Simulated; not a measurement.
# Straining H2CClF (P2_1): density functionals against G0W0, part 3 of 5

Wanted: gap changes of H2CClF (P2_1) under several strains (per length; ions relaxed at each).

A semilocal functional, HSE06 and G0W0, plane waves, PAW. Known limits of the many-body steps: not at the basis limit; coarse k mesh.

So far. Step 9 (Hydrostatic -0.5 %: G0W0): The gap on the mesh goes from 6.00 eV to 10.00 eV, a correction of +3.99 eV. Between the two edge states, bare exchange in place of the xc potential would open the gap by 10.43 eV, and correlation takes back 6.43 eV. Step 10 (Hydrostatic -0.5 %: HSE06): The gap stands +1.76 eV against PBE.

## (11) Hydrostatic +1.5 %: relaxing the ions

This step: DFT, PBE, plane waves, PAW; PAW set soft_1.

The cell differs from the one that the last finished run ended in (a 4.995 → 5.096 Å, b 4.127 → 4.210 Å, c 6.734 → 6.869 Å).

Input file input.yaml:

```yaml
crystal:
  lattice:
    - [5.095909, 0.0, 0.0]
    - [0.0, 4.2099155, 0.0]
    - [-2.1460336077, 0.0, 6.5252790669]
  atoms:
    - { symbol: H, position: [0.2844599812, 0.3914798997, 0.1554950368] }
    - { symbol: H, position: [0.7155400188, 0.8914798997, 0.8445049632] }
    - { symbol: H, position: [0.5703338241, 0.1082810285, 0.2707739686] }
    - { symbol: H, position: [0.4296661759, 0.6082810285, 0.7292260314] }
    - { symbol: C, position: [0.3455803542, 0.1409108762, 0.1943099806] }
    - { symbol: C, position: [0.6544196458, 0.6409108762, 0.8056900194] }
    - { symbol: Cl, position: [0.1664256036, 0.0017027134, 0.3683328175] }
    - { symbol: Cl, position: [0.8335743964, 0.5017027134, 0.6316671825] }
    - { symbol: F, position: [0.2641107679, 0.9581254822, 0.0147867764] }
    - { symbol: F, position: [0.7358892321, 0.4581254822, 0.9852132236] }
kpoints:
  mp_grid: { grid: [4, 6, 4] }
hamiltonian:
  xc: pbe
  pseudopotentials: { kind: paw, paw: { folder: soft_1 } }
scf:
  occupations: { method: fermi_dirac, width: 0.02 }
relax:
  f_tol: 0.01
```

Run with:

```console
> dft run input.yaml --threads 2 --pin off --max-ram 92160MiB --backend cuda --events-out ev --progress --plain --runs-dir out --devices 1 --max-vram 13GiB
```

Numbers of over 12 decimals in the logs are rounded to 6 here.

Log:

```text
GPUs: using 1 of 1 available (devices: 1).
[...]
GPU FFT provider: cuFFT
GPU libraries: cuBLAS 13.8.2, cuFFT 12.4.0, cuSOLVER 12.3.4
Crystal: 10 atoms, lattice volume = 139.989 Å³
Basis set: ecut = 420 eV, 2727 PW (Γ), exchange–correlation on 72×60×96 points (8 copies of the dense FFT grid, shifted against one another)
Bands: 30, of which v1, the nominal top of the filled ones, is band 20 counted from 1 (19 counted from 0)
[...]
- { symbol: H, position: [0.723486, 0.884888, 0.848576] }
    - { symbol: H, position: [0.564016, 0.116603, 0.271972] }
    - { symbol: H, position: [0.435984, 0.616603, 0.728028] }
    - { symbol: C, position: [0.342192, 0.140795, 0.194519] }
    - { symbol: C, position: [0.657808, 0.640795, 0.805481] }
    - { symbol: Cl, position: [0.165742, 0.00530966, 0.366610] }
    - { symbol: Cl, position: [0.834258, 0.505310, 0.633390] }
    - { symbol: F, position: [0.268793, 0.952905, 0.020974] }
    - { symbol: F, position: [0.731207, 0.452905, 0.979026] }
[key lines of the parts left out:]
SCF converged after 5 iterations
Free energy (F): -4341.660757 eV
Fermi energy:    2.053112 eV
```

Run time: 11 s. Hardware: 1 × NVIDIA H100 80GB HBM3 (shared by 6 runs) with 2 threads of AMD EPYC 7R13 (Zen 3), shared host; peak memory 1 GiB; 8.4 s of CPU time.

Relaxation path:

```
step  energy less that of the first step (eV)  largest force component (eV/Å)
   1                                   0.0000                          0.6372
   2                                  -0.0390                          0.2645
   3                                  -0.0462                          0.0665
   4                                  -0.0460                          0.0514
   5                                  -0.0476                          0.0163
   6                                  -0.0476                          0.0080
```

Relaxation step 4 was tried and not accepted.

Forces are held to the 2 operations that the run works with; a distortion that breaks them can't arise in this run.

The atoms that moved most (Å):

```
atom      dx      dy      dz  length
  H4   0.035   0.035  -0.008   0.050
  H3  -0.035   0.035   0.008   0.050
  H2   0.032  -0.028   0.027   0.050
  H1  -0.032  -0.028  -0.027   0.050
 F10  -0.011  -0.022  -0.040   0.047
  F9   0.011  -0.022   0.040   0.047
 Cl7   0.000   0.015  -0.011   0.019
 Cl8   0.000   0.015   0.011   0.019
```

## (12) Hydrostatic +1.5 %: PBE

Input file input.yaml:

```yaml
crystal:
  lattice:
    - [5.095909, 0.0, 0.0]
    - [0.0, 4.2099155, 0.0]
    - [-2.1460336077, 0.0, 6.5252790669]
  atoms:
    - { symbol: H, position: [0.276514006, 0.3848875676, 0.1514239549] }
    - { symbol: H, position: [0.723485994, 0.8848875676, 0.8485760451] }
    - { symbol: H, position: [0.5640159636, 0.116602793, 0.2719719389] }
    - { symbol: H, position: [0.4359840364, 0.616602793, 0.7280280611] }
    - { symbol: C, position: [0.3421917739, 0.1407949279, 0.1945188262] }
    - { symbol: C, position: [0.6578082261, 0.6407949279, 0.8054811738] }
    - { symbol: Cl, position: [0.1657419722, 0.00530966, 0.3666103965] }
    - { symbol: Cl, position: [0.8342580278, 0.50530966, 0.6333896035] }
    - { symbol: F, position: [0.268793288, 0.9529050516, 0.0209740015] }
    - { symbol: F, position: [0.731206712, 0.4529050516, 0.9790259985] }
kpoints:
  mp_grid: { grid: [6, 6, 4] }
  band_path:
    path:
      - [0.0, 0.0, 0.0]
      - [0.0, 0.5, 0.0]
      - [0.0, 0.5, 0.5]
      - [0.0, 0.0, 0.5]
      - [-0.5, 0.0, 0.5]
      - [-0.5, 0.5, 0.5]
      - [-0.5, 0.5, 0.0]
      - [-0.5, 0.0, 0.0]
      - [-0.5, 0.45, 0.0]
    npoints: 1
hamiltonian:
  xc: pbe
  pseudopotentials: { kind: paw, paw: { folder: soft_1 } }
scf:
  occupations: { method: fermi_dirac, width: 0.02 }
  n_extra_bands: 7
output:
  eigenvalues: true
  forces: true
  stress: true
```

Log:

```text
[...]
GPUs: using 1 of 1 available (devices: 1).
[...]
GPU FFT provider: cuFFT
GPU libraries: cuBLAS 13.8.2, cuFFT 12.4.0, cuSOLVER 12.3.4
Crystal: 10 atoms, lattice volume = 139.989 Å³
Basis set: ecut = 420 eV, 2727 PW (Γ), exchange–correlation on 72×60×96 points (8 copies of the dense FFT grid, shifted against one another)
[...]
k-point 0: bands = [... 16 lower, -1.6715, -1.6636, -1.6202, -1.1965, 5.3939, 5.6342, 6.0235, 7.1920, ... 3 higher]
  k-point 1: bands = [... 16 lower, -1.7888, -1.5819, -1.5520, -1.2163, 5.4085, 5.5636, 6.1367, 6.9444, ... 3 higher]
  k-point 2: bands = [... 16 lower, -1.8314, -1.5326, -1.5207, -1.2387, 5.4539, 5.4755, 6.3113, 6.6606, ... 3 higher]
  k-point 55: bands = [... 16 lower, -1.7287, -1.7287, -0.9708, -0.9708, 5.5634, 5.5634, 6.8399, 6.8399, ... 3 higher]
[key lines of the parts left out:]
SCF converged after 9 iterations
Free energy (F): -4341.660788 eV
Fermi energy:    2.052220 eV
P = ⅓ Tr σ = 0.9281 GPa (9.281 kbar)
```

Run time: 8.8 s. Hardware: 1 × NVIDIA H100 80GB HBM3 (shared by 6 runs) with 2 threads; peak memory 0.97 GiB; 8.2 s of CPU time.

Numbers from this step:

```yaml
pressure: 0.9281 GPa
gap: 5.997 eV
valence_top_at: k = (-0.500, 0.450, 0.000)
conduction_bottom_at: Y_2
least_direct_gap: 6.039 eV
```

The gap is indirect, with the least direct gap 0.04 eV higher.

## (13) Hydrostatic +1.5 %: G0W0

This step: G0W0 on PBE, plane waves, PAW; PAW set soft_1.

input.yaml, the sections that differ from step 12:

```yaml
kpoints:
  mp_grid: { grid: [4, 4, 2] }
scf:
  occupations: { method: fixed }
gw:
  n_empty_bands: 503
  ecut_chi: 140
  qp_bands: [v3, c3]
  qp_kpoints: band_edges
  screening: { model: contour_deformation }
# crystal, hamiltonian: as in step 12
# output: removed
```

Log:

```text
GPUs: using 1 of 1 available (devices: 1).
[...]
GPU FFT provider: cuFFT
GPU libraries: cuBLAS 13.8.2, cuFFT 12.4.0, cuSOLVER 12.3.4
Crystal: 10 atoms, lattice volume = 139.989 Å³
Basis set: ecut = 420 eV, 2727 PW (Γ)
Bands: 30, of which v1, the nominal top of the filled ones, is band 20 counted from 1 (19 counted from 0)
Symmetry: 2 space group operations
[...]
k-points: 18 of 32 (time reversal used)
[...]
1    19     -1.5206   -20.7941     2.4683   -15.9966  0.8132    -3.9104    -3.8498  root
[...]
17    20     -0.9707   -21.8252     2.4817   -17.0667  0.8177    -3.2980    -3.2475  root
    17    21      5.5634    -9.2285    -3.8769   -15.1120  0.8324     7.6029     7.5700  root
    17    22      5.5634    -9.2285    -3.8769   -15.1120  0.8324     7.6029     7.5700  root
    17    23      6.8400    -6.8612    -3.6441   -12.1870  0.8516     8.5437     8.5216  root
[key lines of the parts left out:]
SCF converged after 9 iterations
Free energy (F): -4341.660788 eV
Fermi energy:    -0.970724 eV
```

Elapsed: 33 s, on 1 × NVIDIA H100 80GB HBM3 (shared by 6 runs) with 2 threads; peak memory 2.2 GiB; 48 s of CPU time.

This step gave:

| Item | Value |
| --- | --- |
| bands summed | 523 |
| RPA ε∞ on this mesh (eigenvalues) | 1.942, 1.968, 2.270 |
| plane waves in the screening matrix | 529 |
| G0W0 gap on the mesh | 10.10 eV |
| k of the valence top | -0.5, -0.5, -0.5 |
| k of the conduction bottom | -0.5, 0, 0 |
| starting gap on the mesh | 5.999 eV |
| least direct G0W0 gap on the computed points | 10.14 eV |

The gap on the mesh goes from 6.00 eV to 10.10 eV, a correction of +4.10 eV. Between the two edge states, bare exchange in place of the xc potential would open the gap by 10.33 eV, and correlation takes back 6.23 eV.

## (14) Hydrostatic +1.5 %: HSE06

This step: DFT, HSE06, plane waves, PAW; PAW set soft_1.

input.yaml, as its differences from that of step 13:

```diff
@@ -18,4 +18,16 @@
   mp_grid: { grid: [4, 4, 2] }
+  band_path:
+    path:
+      - [0.0, 0.0, 0.0]
+      - [0.0, 0.5, 0.0]
+      - [0.0, 0.5, 0.5]
+      - [0.0, 0.0, 0.5]
+      - [-0.5, 0.0, 0.5]
+      - [-0.5, 0.5, 0.5]
+      - [-0.5, 0.5, 0.0]
+      - [-0.5, 0.0, 0.0]
+      - [-0.5, 0.45, 0.0]
+    npoints: 1
 hamiltonian:
-  xc: pbe
+  xc: hse06
   pseudopotentials: { kind: paw, paw: { folder: soft_1 } }
@@ -23,7 +35,4 @@
   occupations: { method: fixed }
-gw:
-  n_empty_bands: 503
-  ecut_chi: 140
-  qp_bands: [v3, c3]
-  qp_kpoints: band_edges
-  screening: { model: contour_deformation }
+  n_extra_bands: 7
+output:
+  eigenvalues: true
```

Log:

```text
[...]
GPUs: using 1 of 1 available (devices: 1).
[...]
GPU FFT provider: cuFFT
GPU libraries: cuBLAS 13.8.2, cuFFT 12.4.0, cuSOLVER 12.3.4
Crystal: 10 atoms, lattice volume = 139.989 Å³
Basis set: ecut = 420 eV, 2727 PW (Γ)
Bands: 27, of which v1, the nominal top of the filled ones, is band 20 counted from 1 (19 counted from 0)
Symmetry: 2 space group operations
[...]
k-points: 18 of 32 (time reversal used)
[...]
Fermi energy:    -2.063712 eV
[...]
--- Band table (eV; the first three rows and the last of 18) ---
  k-point 0: bands = [... 16 lower, -2.7846, -2.7617, -2.7233, -2.2721, 6.0537, 6.3314, 6.5184, 7.8906, ... 3 higher]
  k-point 1: bands = [... 16 lower, -2.9453, -2.6340, -2.6233, -2.3064, 6.0916, 6.1890, 6.7745, 7.3808, ... 3 higher]
  k-point 2: bands = [... 16 lower, -2.8469, -2.8343, -2.6115, -2.2714, 5.9807, 6.3746, 6.9533, 8.0820, ... 3 higher]
  k-point 17: bands = [... 16 lower, -2.8358, -2.8358, -2.0637, -2.0637, 6.2816, 6.2816, 7.4549, 7.4549, ... 3 higher]
[key lines of the parts left out:]
Free energy (F): -4342.708669 eV
```

Elapsed: 22 s, on 1 × NVIDIA H100 80GB HBM3 (shared by 6 runs) with 2 threads; peak memory 1.3 GiB; 25 s of CPU time.

This step gave:

```yaml
gap: 7.743 eV
valence_top_at: E
conduction_bottom_at: Y_2
least_direct_gap: 7.767 eV
```

The gap stands +1.75 eV against PBE, and the valence top moves to (-0.500, 0.500, 0.500).

## (15) Uniaxial along z +4.0 %: relaxing the ions

This step: DFT, PBE, plane waves, PAW; PAW set soft_1.

The cell differs from the one that the last finished run ended in (a 5.096 → 5.021 Å, b 4.210 → 4.148 Å, c 6.869 → 7.012 Å, β 108.2 → 107.5°).

Input file input.yaml:

```yaml
crystal:
  lattice:
    - [5.0206, 0.0, 0.0]
    - [0.0, 4.1477, 0.0]
    - [-2.1143188253, 0.0, 6.6860002262]
  atoms:
    - { symbol: H, position: [0.2844599812, 0.3914798997, 0.1554950368] }
    - { symbol: H, position: [0.7155400188, 0.8914798997, 0.8445049632] }
    - { symbol: H, position: [0.5703338241, 0.1082810285, 0.2707739686] }
    - { symbol: H, position: [0.4296661759, 0.6082810285, 0.7292260314] }
    - { symbol: C, position: [0.3455803542, 0.1409108762, 0.1943099806] }
    - { symbol: C, position: [0.6544196458, 0.6409108762, 0.8056900194] }
    - { symbol: Cl, position: [0.1664256036, 0.0017027134, 0.3683328175] }
    - { symbol: Cl, position: [0.8335743964, 0.5017027134, 0.6316671825] }
    - { symbol: F, position: [0.2641107679, 0.9581254822, 0.0147867764] }
    - { symbol: F, position: [0.7358892321, 0.4581254822, 0.9852132236] }
kpoints:
  mp_grid: { grid: [4, 6, 4] }
hamiltonian:
  xc: pbe
  pseudopotentials: { kind: paw, paw: { folder: soft_1 } }
scf:
  occupations: { method: fermi_dirac, width: 0.02 }
relax:
  f_tol: 0.01
output:
  write_density: true
  write_potential: true
  elf: true
  volumetric_format: npy
```

Log:

```text
GPUs: using 1 of 1 available (devices: 1).
[...]
GPU FFT provider: cuFFT
GPU libraries: cuBLAS 13.8.2, cuFFT 12.4.0, cuSOLVER 12.3.4
Crystal: 10 atoms, lattice volume = 139.229 Å³
Basis set: ecut = 420 eV, 2719 PW (Γ), exchange–correlation on 72×60×96 points (8 copies of the dense FFT grid, shifted against one another)
Bands: 30, of which v1, the nominal top of the filled ones, is band 20 counted from 1 (19 counted from 0)
[...]
- { symbol: H, position: [0.726429, 0.888946, 0.844999] }
    - { symbol: H, position: [0.566380, 0.119000, 0.270261] }
    - { symbol: H, position: [0.433620, 0.619000, 0.729739] }
    - { symbol: C, position: [0.342076, 0.141608, 0.195727] }
    - { symbol: C, position: [0.657924, 0.641608, 0.804273] }
    - { symbol: Cl, position: [0.163313, -0.00193487, 0.364305] }
    - { symbol: Cl, position: [0.836687, 0.498065, 0.635695] }
    - { symbol: F, position: [0.270449, 0.952881, 0.025462] }
    - { symbol: F, position: [0.729551, 0.452881, 0.974538] }
[key lines of the parts left out:]
SCF converged after 2 iterations
Free energy (F): -4341.656984 eV
Fermi energy:    2.102838 eV
```

Wall time 14 s (1 × NVIDIA H100 80GB HBM3 (shared by 6 runs) with 2 threads); peak memory 1 GiB.

The steps of the relaxation:

```
step  energy less that of the first step (eV)  largest force component (eV/Å)
   1                                   0.0000                          1.1637
   2                                  -0.0690                          0.4645
   3                                  -0.0812                          0.1380
   4                                  -0.0846                          0.0911
   5                                  -0.0861                          0.0382
   6                                  -0.0865                          0.0286
   7                                  -0.0866                          0.0094
   8                                  -0.0866                          0.0094
```

Forces are held to the 2 operations that the run works with; a distortion that breaks them can't arise in this run.

The atoms that moved most (Å):

```
atom      dx      dy      dz  length
 F10  -0.009  -0.022  -0.071   0.075
  F9   0.009  -0.022   0.071   0.075
  H1  -0.054  -0.011  -0.003   0.055
  H2   0.054  -0.011   0.003   0.055
  H4   0.019   0.044   0.003   0.048
  H3  -0.019   0.044  -0.003   0.048
 Cl7  -0.007  -0.015  -0.027   0.032
 Cl8   0.007  -0.015   0.027   0.032
```

## (16) Uniaxial along z +4.0 %: PBE

Input file input.yaml:

```yaml
crystal:
  lattice:
    - [5.0206, 0.0, 0.0]
    - [0.0, 4.1477, 0.0]
    - [-2.1143188253, 0.0, 6.6860002262]
  atoms:
    - { symbol: H, position: [0.2735707245, 0.3889461892, 0.1550007486] }
    - { symbol: H, position: [0.7264292755, 0.8889461892, 0.8449992514] }
    - { symbol: H, position: [0.5663799543, 0.1189996532, 0.2702605248] }
    - { symbol: H, position: [0.4336200457, 0.6189996532, 0.7297394752] }
    - { symbol: C, position: [0.3420764184, 0.1416075453, 0.1957271982] }
    - { symbol: C, position: [0.6579235816, 0.6416075453, 0.8042728018] }
    - { symbol: Cl, position: [0.1633127779, -0.0019348748, 0.3643053544] }
    - { symbol: Cl, position: [0.8366872221, 0.4980651252, 0.6356946456] }
    - { symbol: F, position: [0.2704493145, 0.9528814871, 0.0254621333] }
    - { symbol: F, position: [0.7295506855, 0.4528814871, 0.9745378667] }
kpoints:
  mp_grid: { grid: [6, 6, 4] }
  band_path:
    path:
      - [0.0, 0.0, 0.0]
      - [0.0, 0.5, 0.0]
      - [0.0, 0.5, 0.5]
      - [0.0, 0.0, 0.5]
      - [-0.5, 0.0, 0.5]
      - [-0.5, 0.5, 0.5]
      - [-0.5, 0.5, 0.0]
      - [-0.5, 0.0, 0.0]
      - [-0.5, 0.45, 0.0]
    npoints: 1
hamiltonian:
  xc: pbe
  pseudopotentials: { kind: paw, paw: { folder: soft_1 } }
scf:
  occupations: { method: fermi_dirac, width: 0.02 }
  n_extra_bands: 7
output:
  eigenvalues: true
  forces: true
  stress: true
```

Log:

```text
[...]
GPUs: using 1 of 1 available (devices: 1).
[...]
GPU FFT provider: cuFFT
GPU libraries: cuBLAS 13.8.2, cuFFT 12.4.0, cuSOLVER 12.3.4
Crystal: 10 atoms, lattice volume = 139.229 Å³
Basis set: ecut = 420 eV, 2719 PW (Γ), exchange–correlation on 72×60×96 points (8 copies of the dense FFT grid, shifted against one another)
[...]
k-point 0: bands = [... 16 lower, -1.6544, -1.6257, -1.5889, -1.1980, 5.4184, 5.6826, 6.0890, 7.1904, ... 3 higher]
  k-point 1: bands = [... 16 lower, -1.7430, -1.5656, -1.5297, -1.2130, 5.4266, 5.6130, 6.1783, 6.9398, ... 3 higher]
  k-point 2: bands = [... 16 lower, -1.7763, -1.5240, -1.5052, -1.2281, 5.4596, 5.5265, 6.3413, 6.6478, ... 3 higher]
  k-point 55: bands = [... 16 lower, -1.6967, -1.6967, -0.9148, -0.9148, 5.5950, 5.5950, 6.8732, 6.8732, ... 3 higher]
[key lines of the parts left out:]
SCF converged after 9 iterations
Free energy (F): -4341.656945 eV
Fermi energy:    2.101418 eV
P = ⅓ Tr σ = 0.9759 GPa (9.759 kbar)
```

Elapsed: 6.3 s, on 1 × NVIDIA H100 80GB HBM3 (shared by 6 runs) with 2 threads; peak memory 0.94 GiB; 4.7 s of CPU time.

This step gave:

```
pressure             : 0.9759 GPa
gap                  : 5.975 eV
valence top at       : k = (-0.500, 0.450, 0.000)
conduction bottom at : Y_2
least direct gap     : 6.020 eV
```

The gap is indirect, with the least direct gap 0.04 eV higher.

## (17) Uniaxial along z +4.0 %: G0W0

This step: G0W0 on PBE, plane waves, PAW; PAW set soft_1.

input.yaml, the sections that differ from step 16:

```yaml
kpoints:
  mp_grid: { grid: [4, 4, 2] }
scf:
  occupations: { method: fixed }
gw:
  n_empty_bands: 503
  ecut_chi: 140
  qp_bands: [v3, c3]
  qp_kpoints: band_edges
  screening: { model: contour_deformation }
# crystal, hamiltonian: as in step 16
# output: removed
```

Log:

```text
GPUs: using 1 of 1 available (devices: 1).
[...]
GPU FFT provider: cuFFT
GPU libraries: cuBLAS 13.8.2, cuFFT 12.4.0, cuSOLVER 12.3.4
Crystal: 10 atoms, lattice volume = 139.229 Å³
Basis set: ecut = 420 eV, 2719 PW (Γ)
Bands: 30, of which v1, the nominal top of the filled ones, is band 20 counted from 1 (19 counted from 0)
Symmetry: 2 space group operations
[...]
k-points: 18 of 32 (time reversal used)
[...]
1    19     -1.5051   -20.8008     2.4786   -16.0028  0.8126    -3.8847    -3.8245  root
[...]
17    20     -0.9147   -21.8540     2.4866   -17.1014  0.8177    -3.2305    -3.1808  root
    17    21      5.5950    -9.2489    -3.8879   -15.1388  0.8321     7.6297     7.5970  root
    17    22      5.5950    -9.2489    -3.8879   -15.1388  0.8321     7.6297     7.5970  root
    17    23      6.8731    -6.8009    -3.6459   -12.1110  0.8516     8.5589     8.5373  root
[key lines of the parts left out:]
SCF converged after 9 iterations
Free energy (F): -4341.657191 eV
Fermi energy:    -0.910644 eV
```

Elapsed: 28 s, on 1 × NVIDIA H100 80GB HBM3 (shared by 6 runs) with 2 threads; peak memory 2.2 GiB.

Numbers from this step:

```yaml
bands_summed: 523
rpa_eps_infinity_on_this_mesh_eigenvalues: 1.945, 1.979, 2.282
plane_waves_in_the_screening_matrix: 523
g0w0_gap_on_the_mesh: 10.06 eV
k_of_the_valence_top: -0.5, -0.5, 0
k_of_the_conduction_bottom: -0.5, 0, 0
starting_gap_on_the_mesh: 5.979 eV
least_direct_g0w0_gap_on_the_computed_points: 10.10 eV
```

The gap on the mesh goes from 5.98 eV to 10.06 eV, a correction of +4.09 eV. Between the two edge states, bare exchange in place of the xc potential would open the gap by 10.36 eV, and correlation takes back 6.28 eV.

(Part 3 of 5 ends here.)

[Paths, hosts, dates, memory and timing lines, banners, echoed tables and standing remarks are left out of the program output.]

[Logs are printed without paths, hosts, clocks, repeated set-up lines and the standing remarks that a program may print on its own settings, such as how far it seeks lower states.]

[Runs of the session that timed out or met a known fault of the program may be left out.]

[Cells called generated may have been cut or substituted from an entry of the Crystallography Open Database or the Materials Project.]

[Hosts, paths, dates, database ids (printed as entryN), source tags and the programs' standing remarks are cut or masked in the printed files.]
